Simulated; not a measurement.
# Stack of Al2S2 under honeycomb GeS, upper layer turned by 180° in a perpendicular field, part 4 of 4

Wanted: the out-of-plane response of the stack of Al2S2 under honeycomb GeS, upper layer turned by 180°. A positive field points along +c.

Plane-wave DFT, PBE-D3(BJ), built-in PAW (the session's first sound run).

So far, equivalent conductor thickness p/(ε₀AE) (Å): step 9 (response, atoms held, PBE D3(BJ)) 10.1; step 12 (LDA) 10.2; step 15 (PBE) 10.1; step 18 (r2SCAN) 9.93; step 22 (HSE06) 9.90.

## Step 23: A changed input

This step: plane-wave DFT, PBE-D3(BJ), built-in PAW.

A run with a changed input: it repeats the earlier run at 0.05 V/Å with efield.dipole_correction from true to false and efield.amplitude from 0.05 to 0.02.

input.yaml

```yaml
crystal:
  lattice:
    - [3.5210192079, 0.0, 0.0]
    - [-1.7605096039, 3.0492920812, 0.0]
    - [0.0, 0.0, 27.2088996152]
  atoms:
    - { symbol: S, position: [0.3333333333, 0.6666666667, 0.3307741264] }
    - { symbol: Al, position: [0.0, 0.0, 0.3707717569] }
    - { symbol: Al, position: [0.0, 0.0, 0.4655268202] }
    - { symbol: S, position: [0.3333333333, 0.6666666667, 0.5054108002] }
    - { symbol: S, position: [0.6666666667, 0.3333333333, 0.619863543] }
    - { symbol: Ge, position: [0.0, 0.0, 0.6692258736] }
kpoints:
  mp_grid: { grid: [18, 18, 1] }
  band_path:
    path: [[0, 0, 0], [0.5, 0, 0], [0.33333333, 0.33333333, 0], [0, 0, 0]]
    npoints: 16
hamiltonian:
  xc: pbe
  dispersion: d3bj
scf:
  occupations: { method: fermi_dirac, width: 0.05 }
  convergence: { dr2_threshold: 1.0e-10 }
efield:
  axis: 3
  dipole_correction: false
  ramp_position: 0.97
  ramp_width: 0.06
  amplitude: 0.02
output:
  write_potential: true
  write_density: true
  volumetric_format: npy
```

Launch:

```bash
dft run input.yaml --threads 4 --pin off --max-ram 6144MiB --backend cpu --events-out ev --progress --plain --runs-dir out
```

Numbers of over 12 decimals in the logs are rounded to 6 here.

The program printed:

```text
[...]
Crystal: 6 atoms, lattice volume = 292.132 Å³
Basis set: ecut = 420 eV, 5653 PW (Γ)
Bands: 25, of which v1, the nominal top of the filled ones, is band 19 counted from 1 (18 counted from 0)
Symmetry: 6 space group operations
[...]
k-points: 37 of 324 (time reversal used)
[...]
SCF iter   1: F=—  HF=-8081.486008 eV  |F-HF|=—  |Δ(HF+E_count)|=         —  Δρ=1.78e-3  dr2=5.07e-2  ethr=1.77e-3  p=0.058 e·Å  V_vac-E_F(+/−)=4.98/4.56 eV  ⟨swp⟩=9.2  Hψ=5657  notcnv=0
[...]
SCF iter  12: F=-8081.476667 eV  HF=-8081.476667 eV  |F-HF|=1.27e-11  |Δ(HF+E_count)|=  4.73e-10  Δρ=4.48e-8  dr2=1.48e-11  ethr=1.00e-12  p=0.086 e·Å  V_vac-E_F(+/−)=4.90/4.52 eV  ⟨swp⟩=9.0  Hψ=2598  notcnv=0
SCF 1 converged in 12 iterations: F = -8081.476667 eV  dr2 = 1.48e-11
[...]
SCF converged after 12 iterations
Free energy (F): -8081.476667 eV
[...]
Internal energy: -8081.476667 eV  (E = F + TS)
E sigma→0 (E₀):  -8081.476667 eV
Fermi energy:    0.048135 eV
Dipole field:    D = 0.053056 V/Å  (p = 0.085654 e·Å, saw-weighted)
Work function:   not extracted (applied field tilts the vacuum); planar V_es + V_field profile in the machine report
[...]
--- Band table (eV; the first three rows and the last of 37) ---
  k-point 0: bands = [... 15 lower, -1.8469, -1.7877, -1.7877, -0.9536, 1.6111, 2.7658, 3.4235, 3.7626, ... 2 higher]
  k-point 1: bands = [... 15 lower, -2.1042, -1.8417, -1.7116, -0.9402, 1.7971, 2.9300, 3.6077, 3.6655, ... 2 higher]
  k-point 2: bands = [... 15 lower, -2.2845, -1.9892, -1.6153, -0.9212, 2.0814, 3.2529, 3.5562, 3.7928, ... 2 higher]
  k-point 36: bands = [... 15 lower, -3.4192, -2.8479, -2.0360, -1.7440, 0.9554, 1.4523, 3.3142, 3.4863, ... 2 higher]
```

Run time: 13 s. Hardware: 4 threads of Arm Neoverse V1, shared host; peak memory 0.69 GiB.

| quantity | this run | earlier run | difference |
| --- | --- | --- | --- |
| dipole along the normal (e·Å) | 0.08565 | 0.07185 | 0.014 |
| gap along the path (eV) | 1.871 | 1.885 | -0.014 |
| smallest direct gap along the path (eV) | 2.429 | 2.412 | 0.018 |
| gap on the k-mesh (eV) | 1.872 | 1.886 | -0.014 |

The applied field differs, and the slope found earlier predicts a dipole of 0.0539 e·Å; this run gives 0.0857 e·Å, 0.032 e·Å more.

With the dipole correction off, the periodic images add a field of their own to the typed one.

Besides the dipole, what moves beyond 0.01 in its unit (for the dipole 0.5 % and 5e-5 e·Å): smallest direct gap along the path (+0.0177 eV), gap along the path (-0.014 eV) and gap on the k-mesh (-0.014 eV).

These numbers are not those of the isolated slab.

## Step 24: A changed input: scf.mixing.preconditioner = "local_kerker"

Another changed input: it repeats the earlier run at 0.05 V/Å with scf.mixing.preconditioner to local_kerker.

Changes to input.yaml since step 23:

```diff
@@ -23,8 +23,9 @@
   convergence: { dr2_threshold: 1.0e-10 }
+  mixing: { preconditioner: local_kerker }
 efield:
   axis: 3
-  dipole_correction: false
+  dipole_correction: true
   ramp_position: 0.97
   ramp_width: 0.06
-  amplitude: 0.02
+  amplitude: 0.05
 output:
```

The program printed:

```text
[...]
Crystal: 6 atoms, lattice volume = 292.132 Å³
Basis set: ecut = 420 eV, 5653 PW (Γ)
Bands: 25, of which v1, the nominal top of the filled ones, is band 19 counted from 1 (18 counted from 0)
Symmetry: 6 space group operations
[...]
k-points: 37 of 324 (time reversal used)
[...]
SCF iter   1: F=—  HF=-8082.248518 eV  |F-HF|=—  |Δ(HF+E_count)|=         —  Δρ=2.69e-2  dr2=3.19e0  ethr=3.10e-3  p=0.035 e·Å  D=2.14e-2 V/Å  ΔV_dip=-0.58 eV  dr2_dipole=6.02e-2  V_vac-E_F(+/−)=6.22/5.56 eV  ⟨swp⟩=8.8  Hψ=5563  notcnv=0
[...]
SCF iter  18: F=-8081.477123 eV  HF=-8081.477123 eV  |F-HF|=3.27e-11  |Δ(HF+E_count)|=   1.80e-9  Δρ=4.89e-8  dr2=9.60e-12  ethr=1.00e-12  p=0.072 e·Å  D=4.45e-2 V/Å  ΔV_dip=-1.21 eV  dr2_dipole=4.24e-13  V_vac-E_F(+/−)=4.74/4.70 eV  ⟨swp⟩=10.3  Hψ=2724  notcnv=0
SCF 1 converged in 18 iterations: F = -8081.477123 eV  dr2 = 9.60e-12
[...]
SCF converged after 18 iterations
[...]
Free energy (F): -8081.477123 eV
[...]
Internal energy: -8081.477123 eV  (E = F + TS)
E sigma→0 (E₀):  -8081.477123 eV
Fermi energy:    0.048940 eV
Dipole field:    D = 0.044508 V/Å  (p = 0.071854 e·Å, saw-weighted, corrected)
Work function:   not extracted (applied field tilts the vacuum); planar V_es + V_field profile in the machine report
[...]
--- Band table (eV; the first three rows and the last of 37) ---
  k-point 0: bands = [... 15 lower, -1.8523, -1.8077, -1.8077, -0.9592, 1.5880, 2.7767, 3.4325, 3.7418, ... 2 higher]
  k-point 1: bands = [... 15 lower, -2.1214, -1.8616, -1.7193, -0.9456, 1.7737, 2.9410, 3.6165, 3.6452, ... 2 higher]
  k-point 2: bands = [... 15 lower, -2.2740, -2.0089, -1.6221, -0.9263, 2.0577, 3.2594, 3.5400, 3.8020, ... 2 higher]
  k-point 36: bands = [... 15 lower, -3.4100, -2.8383, -2.0546, -1.7377, 0.9646, 1.4313, 3.3232, 3.4668, ... 2 higher]
```

Run time: 16 s. Hardware: 4 threads; peak memory 0.68 GiB; 61 s of CPU time.

This step gave:

```yaml
gap_on_the_k_mesh: 1.886 eV
dipole_along_the_normal: 0.07185 e·Å
gap_along_the_path: 1.885 eV
smallest_direct_gap_along_the_path: 2.412 eV
gap_the_smaller_of_path_and_mesh: 1.885 eV
```

Electronic bands along the path, in eV, zero at the Fermi level of the run, which the smearing sets inside the gap:

| point | band 16 | band 17 | band 18 | band 19 | band 20 | band 21 | band 22 | band 23 |
| --- | --- | --- | --- | --- | --- | --- | --- | --- |
| Γ | -1.90 | -1.86 | -1.86 | -1.01 | 1.54 | 2.73 | 3.38 | 3.69 |
| halfway | -2.78 | -2.60 | -1.48 | -1.08 | 1.48 | 2.32 | 3.31 | 3.64 |
| M | -3.17 | -3.15 | -2.19 | -1.92 | 0.92 | 1.15 | 2.49 | 2.67 |
| halfway | -3.60 | -3.00 | -2.03 | -1.86 | 1.14 | 1.68 | 3.09 | 3.39 |
| K | -3.46 | -2.89 | -2.10 | -1.79 | 0.92 | 1.38 | 3.27 | 3.42 |
| halfway | -3.38 | -3.34 | -1.41 | -1.13 | 1.99 | 2.58 | 3.46 | 3.85 |
| Γ | -1.90 | -1.86 | -1.86 | -1.01 | 1.54 | 2.73 | 3.38 | 3.69 |

| quantity | this run | earlier run | difference |
| --- | --- | --- | --- |
| dipole along the normal (e·Å) | 0.07185 | 0.07185 | 5.7e-6 |
| gap along the path (eV) | 1.885 | 1.885 | -5.0e-6 |
| smallest direct gap along the path (eV) | 2.412 | 2.412 | 8.0e-6 |
| gap on the k-mesh (eV) | 1.886 | 1.886 | -5.7e-6 |

Nothing in the table moves by 0.01 in its unit (for the dipole 0.5 % and 5e-5 e·Å). The run took 18 SCF cycles against 16.

The path shows an indirect gap of 1.88 eV (valence top between K and Γ, conduction bottom at M). The least direct gap is 2.41 eV.

## Step 25: Results

```json
{
 "gap without field": "1.91 eV",
 "ionisation energy, upper face": "5.36 eV",
 "electron affinity, upper face": "3.45 eV",
 "step between the vacuum levels": "-0.706 eV",
 "equivalent conductor thickness, atoms held": "10.1 Å",
 "equivalent conductor thickness, LDA": "10.2 Å",
 "equivalent conductor thickness, PBE": "10.1 Å",
 "equivalent conductor thickness, r2SCAN": "9.93 Å",
 "equivalent conductor thickness, HSE06": "9.90 Å"
}
```

What this shows: The induced dipole equals that of a perfect conductor 10.10 Å thick, while the outer atoms lie 9.21 Å apart; an out-of-plane ε follows only once a thickness t is chosen, by 1 − 1/ε = 10.10 Å / t. The two faces differ: the vacuum level above lies 0.71 eV lower than the one below. The gap goes from 1.91 eV to 1.69 eV at 0.3 V/Å. Across the functionals the thickness runs from 9.90 to 10.18 Å; those runs use a coarser k-mesh, so they are to be compared with each other. Semilocal functionals give gaps that are too small, and excitons are not included. Spin-orbit coupling is left out.

[Logs are printed without paths, hosts, clocks, repeated set-up lines and the standing remarks that a program may print on its own settings, such as how far it seeks lower states.]

[Hosts, paths, dates, database ids (printed as entryN), source tags and the programs' standing remarks are cut or masked in the printed files.]

[Maps of the electrostatic potential energy from the program leave out the sawtooth potential of an applied field or a dipole correction, so their vacuum need not be flat; planar profiles and work functions include it.]
